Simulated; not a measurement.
Records of electronic-structure calculations.

**The perfect Cu wire along [111], 7 atoms a period**

The cell holds 7 atoms: 7 Cu. Its edges and angles: a = 9.367 Å, b = 9.764 Å, c = 5.675 Å, α = 90.0°, β = 90.0°, γ = 90.0°. Vacuum lies along a and b. The structure's axis is c.

```xyz
7
Lattice="9.3670 0.0000 0.0000 0.0000 9.7640 0.0000 0.0000 0.0000 5.6745" Properties=species:S:1:pos:R:3
Cu    4.6834    4.8820    0.0000
Cu    3.4303    4.1559    1.8848
Cu    4.6834    6.3309    1.8822
Cu    5.9365    4.1559    1.8848
Cu    3.4303    5.6081    3.7898
Cu    4.6834    3.4331    3.7923
Cu    5.9365    5.6081    3.7898
```

| Property | Result |
| --- | --- |
| method | DFT PBE, plane waves, PAW; relaxation of a wire's period; PAW set soft_1 (and 1 further level or step) |
| program | unnamed code |
| settings of one run | cutoff 420 eV, 1×1×13 k-mesh, Fermi-Dirac occupations, smearing width 0.05 eV, PAW set soft 1 |
| cost | 2 runs, 45 s in all on 4 threads of Intel Xeon Platinum 8488C (Sapphire Rapids), shared host (the runs of this entry) |
| notes | Values taken over the cell’s volume include its vacuum. |
| cell length, PBE | 5.675 Å |
| ballistic conductance by band crossings, a lower bound, PBE | 3 G₀ |

Under PBE the cell's length is 5.67 Å, and the bands cross the Fermi level 3 times between Γ and Z, which gives a perfect wire at least 3 G₀ (opposite crossings within one step of the path cancel in such a count).

[Logs are printed without paths, hosts, clocks, repeated set-up lines and the standing remarks that a program may print on its own settings, such as how far it seeks lower states.]

[Hosts, paths, dates, database ids (printed as entryN), source tags and the programs' standing remarks are cut or masked in the printed files.]
